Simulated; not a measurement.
# Charge trapping in glassy CaAl2Si6O16 (125 atoms), part 3 of 4

Does an extra electron or hole in glassy CaAl2Si6O16 (125 atoms) stay spread out, or do the atoms trap it?

Kohn-Sham DFT, PBEsol, PAW (set soft_2), plane waves.

The cell: 10 Al, 5 Ca, 80 O and 30 Si. The quench rate of 20 K/ps is many orders above laboratory rates. The starting topology of bonds comes from the classical model. The Brillouin zone is sampled at Γ only, in a cell whose shortest periodic width is 12 Å.

So far. Step 6 (An extra electron, atoms relaxed): The relaxation converged after 5 steps, 0.0329 eV below its start, with a largest force component of 0.045 eV/Å. Step 6 (An extra electron, atoms relaxed): An extra electron, atoms relaxed: the energy stands 7.86 eV above that of the reference, with a moment of 0.99 μB.

**7. An extra electron, levels at the relaxed geometry**

A single point at the new geometry gives levels and spin density.

Contents of input.yaml:

```yaml
crystal:
  lattice:
    - [11.67372, 0.0, 0.0]
    - [0.0, 11.67372, 0.0]
    - [0.0, 0.0, 11.67372]
  atoms:
    - { symbol: Al, position: [0.19372, 0.21373, 0.49724] }
    - { symbol: Al, position: [0.32469, 0.9927, 0.52362] }
    - { symbol: Al, position: [0.06104, 0.44655, 0.1859] }
    - { symbol: Al, position: [0.65126, 0.31554, 0.82656] }
    - { symbol: Al, position: [0.77643, 0.11293, 0.2232] }
    - { symbol: Al, position: [0.24124, 0.77599, 0.41709] }
    [... 113 atom lines left out ...]
    - { symbol: Si, position: [0.37091, 0.34463, 0.33513] }
    - { symbol: Si, position: [0.58646, 0.85165, 0.01336] }
    - { symbol: Si, position: [0.18947, 0.43362, 0.87836] }
    - { symbol: Si, position: [0.04246, 0.18924, 0.28641] }
    - { symbol: Si, position: [0.5591, 0.63757, 0.85795] }
    - { symbol: Si, position: [0.05381, 0.39465, 0.65865] }
total_charge: -1
kpoints:
  mp_grid: { grid: [1, 1, 1] }
hamiltonian:
  xc: pbesol
scf:
  occupations: { method: fermi_dirac, width: 0.01 }
  lower_state_search: "off"
output:
  forces: true
  stress: true
  populations: true
  dos:
    method: { smearing: { sigma: 0.15 } }
    de: 0.1
    projected: { site_lists: { Al: [Al], Ca: [Ca], O: [O], Si: [Si] } }
  eigenvalues: true
  write_density: true
  write_potential: true
  volumetric_format: npy
magnetization:
  spin_polarized: true
  initial_magnetization: 1
```

Run with:

```
$ dft run input.yaml --threads 4 --pin off --max-ram 8192MiB --backend cpu --events-out ev --progress --plain --runs-dir out
```

Numbers of over 12 decimals in the logs are rounded to 6 here.

The program printed:

```text
[...]
Crystal: 125 atoms, lattice volume = 1590.845 Å³
Basis set: ecut = 420 eV, 31103 PW (Γ), exchange–correlation on 160×160×160 points (8 copies of the dense FFT grid, shifted against one another)
Bands: 466, of which v1, the nominal top of the filled ones, is band 341 counted from 1 (340 counted from 0)
Symmetry: 1 space group operations
[...]
k-points: 1
[...]
Starting moments: Σ|m| = 1 μB on 125 of 125 sites
[...]
SCF iter   1: F=—  HF=-77938.667357 eV  |F-HF|=—  |Δ(HF+E_count)|=         —  Δρ=5.28e-2 (↑5.28e-2 ↓5.20e-2)  dr2=2.29e2  dr2_m=2.09e-1  M=1.000 μB ∫|m|=1.049 μB  β_m=1.00  ethr=3.10e-3  ⟨swp⟩=8.0  Hψ=5134  notcnv=0  defer=212
[...]
SCF iter   2: F=—  HF=-77888.372379 eV  |F-HF|=—  |Δ(HF+E_count)|=         —  Δρ=2.78e-2 (↑2.78e-2 ↓2.78e-2)  dr2=7.72e1  dr2_m=3.43e-2  M=1.000 μB ∫|m|=1.046 μB  β_m=0.30  ethr=3.10e-3  ⟨swp⟩=3.0  Hψ=1795  notcnv=0  defer=229
[...]
SCF iter   9: F=—  HF=-77866.295318 eV  |F-HF|=—  |Δ(HF+E_count)|=   1.30e-2  Δρ=4.75e-4 (↑4.75e-4 ↓4.67e-4)  dr2=2.09e-3  dr2_m=2.80e-3  M=0.906 μB ∫|m|=0.938 μB  β_m=0.30  ethr=1.72e-6  ⟨swp⟩=3.5  Hψ=1594  notcnv=0  defer=238
[...]
SCF iter  11: F=—  HF=-77866.306228 eV  |F-HF|=—  |Δ(HF+E_count)|=   6.90e-3  Δρ=1.11e-4 (↑1.11e-4 ↓6.84e-5)  dr2=7.87e-4  dr2_m=4.60e-5  M=0.986 μB ∫|m|=1.039 μB  β_m=0.80  ethr=2.32e-7  ⟨swp⟩=5.0  Hψ=1420  notcnv=0  defer=238
[...]
SCF iter  18: F=-77866.307242 eV  HF=-77866.307242 eV  |F-HF|=1.23e-8  |Δ(HF+E_count)|=   5.20e-8  Δρ=5.32e-7 (↑5.32e-7 ↓4.43e-7)  dr2=2.10e-8  dr2_m=9.83e-10  M=0.987 μB ∫|m|=1.045 μB  β_m=0.89  ethr=1.47e-11  ⟨swp⟩=21.0  Hψ=8836  notcnv=0
SCF iter  19: F=-77866.307242 eV  HF=-77866.307242 eV  |F-HF|=2.98e-9  |Δ(HF+E_count)|=   2.23e-8  Δρ=4.13e-7 (↑4.13e-7 ↓3.91e-7)  dr2=9.36e-9  dr2_m=1.15e-11  M=0.987 μB ∫|m|=1.045 μB  ethr=3.08e-12  ⟨swp⟩=5.0  Hψ=4760  notcnv=0
SCF 1 converged in 19 iterations: F = -77866.307242 eV  dr2 = 9.36e-9
[...]
SCF converged after 19 iterations
Magnetization: 0.9870 μB (340.9935 up, 340.0065 down)
Absolute magnetization: 1.0473 μB (∫|ρ↑−ρ↓|, with the PAW one-centre terms)
[...]
Per-site moments (μB) at R_I (Å): [(0.000943611, 0.710955), (0.00161537, 0.720037), (0.00116564, 0.721845), (0.010585, 0.696498), (0.00125471, 0.715245), [...]
Free energy (F): -77866.307242 eV
[...]
Internal energy: -77866.306457 eV  (E = F + TS)
E sigma→0 (E₀):  -77866.306850 eV
Entropy (-TS):   -0.000785 eV (-0.006 meV/atom)
Fermi energy:    7.844601 eV
[...]
Σ components = -77866.307242   (vs F -77866.307242, Δ=0.00e0)
--- Forces (eV/Å), atoms counted from 1 ---
  atom   1  Al     0.00425393    -0.00882930    -0.03744212
  atom   2  Al     0.01219216    -0.02007516     0.00599756
  atom   3  Al     0.01996803     0.02041442    -0.01710339
  atom   4  Al     0.02848267     0.02843904     0.01348012
[...]
atom 125  Si    -0.02000316     0.01756953     0.02237802
  max |Σ_I F_I| component: 4.49e-5 eV/Å
--- Stress (GPa, compression-positive) ---
       -0.252072       0.350434      -1.952963
        0.350439      -0.476124       0.204024
       -1.952968       0.204028      -1.936525
  P = ⅓ Tr σ = -0.8882 GPa (-8.882 kbar)
--- Band table (eV) ---
[...]
--- Löwdin populations: 125 sites ---
  site symbol       q [e]    m [muB]
     0     Al      1.7113     0.0134
     1     Al      1.7396     0.0132
     2     Al      1.6950     0.0146
[...]
124     Si      2.2923     0.0058
  spilling = 0.012921 (of n_electrons = 681.000000)
```

The job ended after 1.9 min (4 threads of Arm Neoverse V1, shared host; peak memory 3.9 GiB; 7.4 min of CPU time).

An extra electron, levels at the relaxed geometry: the energy stands 7.86 eV above that of the reference, with a moment of 0.99 μB.

The levels nearest the highest filled one (over half full), pooled over k-points and spins:

```csv
level less the highest filled one (eV),occupation
-4.02,1
-3.80,1
-3.80,1
0,0.993
0.101,0.007
0.764,0
1.16,0
1.34,0
```

Spin density in the bc plane at fractional x = 0.051, with atoms of Al and Ca and O and Si within 0.2 Å of it.

Values in units of 1e-3 e/Å³, 13 rows by 16 columns, each cell a mean:
```
 0.1  0.0  0.3  0.6  0.5  0.5  0.5  0.4  0.4  0.3  0.4  0.8  1.4  1.3  1.0  0.5
 0.2  0.1  1.2  0.1  0.2  0.2  0.2  0.4  0.5  0.5  0.6  0.8  1.0  0.8  0.5  0.4
 0.2 -0.1  0.1  0.1  0.1  0.3  1.0  0.1  0.4  0.4  0.4  0.4  0.4  0.3  0.2  0.2
 0.3  0.4  0.5  0.6  0.6  0.5  0.3  0.5  0.2  0.2  0.2  0.0  0.0  0.2  0.2  0.4
 0.2  0.8  1.1  0.8  0.6  0.7  0.3  0.2  0.9  0.0  0.3  0.1  0.1  0.4  0.1  0.3
 0.3  1.5  1.4  0.7  0.3  0.3  0.6  0.2  0.4  0.1  0.6  0.3  0.2  0.3 -0.1  1.9
 0.9  1.0  0.5  0.2  0.4  0.5  0.5  0.4  0.3  0.3  0.2  0.0  0.2  0.3  0.2  0.2
 1.0  0.3  3.2  0.8  0.6  0.7  0.6  0.4  0.4  0.3  0.3  0.1  0.1  0.3  0.4  0.6
 0.8  0.5  0.2  0.8  1.0  0.4  0.6  0.6  0.4  0.5  0.7  0.7  0.2  0.2  0.4  0.6
 0.5  0.4  1.2  0.7  0.7  1.0  0.3  0.7  0.4  0.4  0.9  1.1  0.8  0.5  0.6  0.7
 0.7  0.8  2.2  2.0  0.4  0.4  0.5  0.4  0.4  0.5  0.8  0.9  0.6  0.3  0.5  0.8
 0.6  1.0  1.7  1.6  1.1  1.0  0.7  0.2  0.4  0.8  0.6  0.5  0.3  0.1  0.5  0.8
 0.0  0.2  1.1  1.2  0.9  0.6  0.1 -0.1  0.2  0.3  1.4  1.0  0.8  1.0  1.0  0.6
```
Columns run along b (11.7 Å), rows up along c (11.7 Å). Atoms in or near the plane, at fractional coordinates: Al at (0.45, 0.19), Ca at (0.66, 0.01), O at (0.95, 0.58), O at (0.16, 0.43), O at (0.13, 0.85), O at (0.53, 0.62), Si at (0.88, 0.69), Si at (0.19, 0.29), Si at (0.39, 0.66).

**8. Neutral at the geometry of the electron**

The neutral cell at the new geometry gives the energy of that geometry without the charge.

Contents of input.yaml:

```yaml
crystal:
  lattice:
    - [11.67372, 0.0, 0.0]
    - [0.0, 11.67372, 0.0]
    - [0.0, 0.0, 11.67372]
  atoms:
    [... the 125 atom lines of step 7 ...]
kpoints:
  mp_grid: { grid: [1, 1, 1] }
hamiltonian:
  xc: pbesol
scf:
  occupations: { method: fixed }
output:
  forces: true
  stress: true
  populations: true
  dos:
    method: { smearing: { sigma: 0.15 } }
    de: 0.1
    projected: { site_lists: { Al: [Al], Ca: [Ca], O: [O], Si: [Si] } }
  eigenvalues: true
```

The program printed:

```text
[...]
Crystal: 125 atoms, lattice volume = 1590.845 Å³
Basis set: ecut = 420 eV, 31103 PW (Γ), exchange–correlation on 160×160×160 points (8 copies of the dense FFT grid, shifted against one another)
Bands: 465, of which v1, the nominal top of the filled ones, is band 340 counted from 1 (339 counted from 0)
Symmetry: 1 space group operations
[...]
k-points: 1
[...]
SCF iter   1: F=—  HF=-77874.668470 eV  |F-HF|=—  |Δ(HF+E_count)|=         —  Δρ=1.24e-2  dr2=1.94e0  ethr=1.77e-3  ⟨swp⟩=4.0  Hψ=1831  notcnv=0  defer=123
[...]
SCF iter   9: F=—  HF=-77874.124064 eV  |F-HF|=—  |Δ(HF+E_count)|=   8.21e-7  Δρ=4.23e-6  dr2=2.53e-7  ethr=1.15e-10  ⟨swp⟩=2.0  Hψ=679  notcnv=0  defer=122
SCF iter  10: F=-77874.124064 eV  HF=-77874.124064 eV  |F-HF|=2.85e-8  |Δ(HF+E_count)|=   9.12e-8  Δρ=1.05e-6  dr2=2.24e-8  ethr=1.47e-11  ⟨swp⟩=19.0  Hψ=3552  notcnv=0
SCF 1 converged in 10 iterations: F = -77874.124064 eV  dr2 = 2.24e-8
[...]
SCF converged after 10 iterations
Free energy (F): -77874.124064 eV
[...]
Internal energy: -77874.124064 eV  (E = F + TS)
E sigma→0 (E₀):  -77874.124064 eV
Fermi energy:    4.060474 eV
[...]
Σ components = -77874.124064   (vs F -77874.124064, Δ=0.00e0)
--- Forces (eV/Å), atoms counted from 1 ---
  atom   1  Al     0.00717999     0.00496917     0.02600273
  atom   2  Al    -0.02776439    -0.03092998     0.05248215
  atom   3  Al     0.08842614     0.07837859    -0.00644140
  atom   4  Al    -0.26814953    -0.30351836    -0.36223939
[...]
atom 125  Si     0.06184987     0.07977820     0.01377151
  max |Σ_I F_I| component: 8.72e-5 eV/Å
--- Stress (GPa, compression-positive) ---
       -0.476070       0.361197      -1.986360
        0.361201      -0.740747       0.253838
       -1.986365       0.253843      -2.183294
  P = ⅓ Tr σ = -1.1334 GPa (-11.334 kbar)
--- Band table (eV) ---
[...]
--- Löwdin populations: 125 sites ---
  site symbol       q [e]
     0     Al      1.6973
     1     Al      1.7268
     2     Al      1.6791
[...]
124     Si      2.2849
  spilling = 0.012845 (of n_electrons = 680.000000)
```

Run time: 36 s. Hardware: 4 threads; peak memory 2.3 GiB; 2.3 min of CPU time.

Neutral at the geometry of the electron: the energy stands 0.0477 eV above that of the reference.

**9. An extra hole, atoms held**

The electron count changes by one with the atoms held: a vertical process, on a uniform background, with spin and a narrow Fermi–Dirac smearing. Its energy against the neutral cell hangs on the program's zero of potential.

Changes to input.yaml since step 8:

```diff
@@ -6,3 +6,4 @@
   atoms:
-    [... the 125 atom lines of step 7 ...]
+    [... the 125 atom lines of step 4 ...]
+total_charge: 1
 kpoints:
@@ -12,3 +13,4 @@
 scf:
-  occupations: { method: fixed }
+  occupations: { method: fermi_dirac, width: 0.01 }
+  lower_state_search: "off"
 output:
@@ -22 +24,7 @@
   eigenvalues: true
+  write_density: true
+  write_potential: true
+  volumetric_format: npy
+magnetization:
+  spin_polarized: true
+  initial_magnetization: 1
```

The program printed:

```text
[...]
Crystal: 125 atoms, lattice volume = 1590.845 Å³
Basis set: ecut = 420 eV, 31103 PW (Γ), exchange–correlation on 160×160×160 points (8 copies of the dense FFT grid, shifted against one another)
Bands: 465, of which v1, the nominal top of the filled ones, is band 340 counted from 1 (339 counted from 0)
Symmetry: 1 space group operations
[...]
k-points: 1
[...]
Starting moments: Σ|m| = 1 μB on 125 of 125 sites
[...]
SCF iter   1: F=—  HF=-77952.954374 eV  |F-HF|=—  |Δ(HF+E_count)|=         —  Δρ=5.48e-2 (↑5.45e-2 ↓5.48e-2)  dr2=2.31e2  dr2_m=3.87e-1  M=1.000 μB ∫|m|=1.047 μB  β_m=1.00  ethr=3.10e-3  ⟨swp⟩=7.0  Hψ=4494  notcnv=0  defer=210
[...]
SCF iter   2: F=—  HF=-77901.107937 eV  |F-HF|=—  |Δ(HF+E_count)|=         —  Δρ=2.82e-2 (↑2.82e-2 ↓2.82e-2)  dr2=7.58e1  dr2_m=4.20e-2  M=0.998 μB ∫|m|=1.081 μB  β_m=0.30  ethr=3.10e-3  ⟨swp⟩=3.0  Hψ=1770  notcnv=0  defer=240
[...]
SCF iter  14: F=—  HF=-77877.849735 eV  |F-HF|=—  |Δ(HF+E_count)|=   2.40e-3  Δρ=1.05e-3 (↑1.05e-3 ↓8.03e-4)  dr2=1.19e-2  dr2_m=1.03e-2  M=0.998 μB ∫|m|=1.084 μB  β_m=0.30  ethr=8.38e-6  ⟨swp⟩=2.0  Hψ=705  notcnv=0  defer=242
[...]
SCF iter  16: F=—  HF=-77877.857797 eV  |F-HF|=—  |Δ(HF+E_count)|=   3.04e-3  Δρ=2.24e-3 (↑6.74e-4 ↓2.24e-3)  dr2=8.24e-2  dr2_m=2.95e-2  M=0.999 μB ∫|m|=1.099 μB  β_m=0.21  ethr=1.76e-6  ⟨swp⟩=2.0  Hψ=963  notcnv=0  defer=242
[...]
SCF iter  30: F=-77877.863866 eV  HF=-77877.863866 eV  |F-HF|=7.09e-8  |Δ(HF+E_count)|=   2.09e-8  Δρ=1.80e-6 (↑3.21e-7 ↓1.80e-6)  dr2=8.94e-8  dr2_m=1.22e-8  M=0.999 μB ∫|m|=1.109 μB  β_m=0.38  ethr=1.19e-11  ⟨swp⟩=6.0  Hψ=5277  notcnv=0
SCF iter  31: F=-77877.863866 eV  HF=-77877.863866 eV  |F-HF|=1.66e-9  |Δ(HF+E_count)|=   2.24e-9  Δρ=3.61e-7 (↑1.31e-7 ↓3.61e-7)  dr2=4.00e-9  dr2_m=3.60e-10  M=0.999 μB ∫|m|=1.109 μB  ethr=1.19e-11  ⟨swp⟩=7.0  Hψ=4789  notcnv=0
SCF 1 converged in 31 iterations: F = -77877.863866 eV  dr2 = 4.00e-9
[...]
SCF converged after 31 iterations
Magnetization: 0.9988 μB (339.9994 up, 339.0006 down)
Absolute magnetization: 1.1099 μB (∫|ρ↑−ρ↓|, with the PAW one-centre terms)
[...]
Per-site moments (μB) at R_I (Å): [(-6.664315479271459e-6, 0.710751), (-1.4471064875042422e-5, 0.718964), (-1.1194392440720613e-5, 0.721714), (-1.9257441463166318e-5, 0.690506), (2.6207587293505493e-6, [...]
Free energy (F): -77877.863866 eV
[...]
Internal energy: -77877.857607 eV  (E = F + TS)
E sigma→0 (E₀):  -77877.860737 eV
Entropy (-TS):   -0.006259 eV (-0.050 meV/atom)
Fermi energy:    3.506203 eV
[...]
Σ components = -77877.863866   (vs F -77877.863866, Δ=0.00e0)
--- Forces (eV/Å), atoms counted from 1 ---
  atom   1  Al    -0.01894072    -0.03752181    -0.13830589
  atom   2  Al     0.04256240     0.04443160    -0.12456496
  atom   3  Al    -0.16552677     0.02149209     0.29705425
  atom   4  Al     0.04818169    -0.06648116    -0.02222496
[...]
atom 125  Si    -0.13293829    -0.02423331    -0.56857839
  max |Σ_I F_I| component: 6.57e-5 eV/Å
--- Stress (GPa, compression-positive) ---
        0.202049       0.387244      -2.018039
        0.387247      -0.102595       0.295557
       -2.018045       0.295562      -1.414555
  P = ⅓ Tr σ = -0.4384 GPa (-4.384 kbar)
--- Band table (eV) ---
[...]
--- Löwdin populations: 125 sites ---
  site symbol       q [e]    m [muB]
     0     Al      1.6908    -0.0003
     1     Al      1.7219    -0.0004
     2     Al      1.6760    -0.0004
[...]
124     Si      2.2783    -0.0014
  spilling = 0.012751 (of n_electrons = 679.000000)
```

The job ended after 2.5 min (4 threads; peak memory 3.9 GiB).

An extra hole, atoms held: the energy stands 3.69 eV below that of the reference, with a moment of 1.00 μB.

The levels nearest the highest filled one (over half full), pooled over k-points and spins:

```
level less the highest filled one (eV)  occupation
                                -0.052       0.999
                               -0.0468       0.999
                               -0.0322       0.996
                                     0       0.916
                                0.0471       0.089
                                  4.49           0
                                  4.49           0
                                  5.58           0
```

(Continued in part 4 of 4.)

[Logs are printed without paths, hosts, clocks, repeated set-up lines and the standing remarks that a program may print on its own settings, such as how far it seeks lower states.]

[Hosts, paths, dates, database ids (printed as entryN), source tags and the programs' standing remarks are cut or masked in the printed files.]
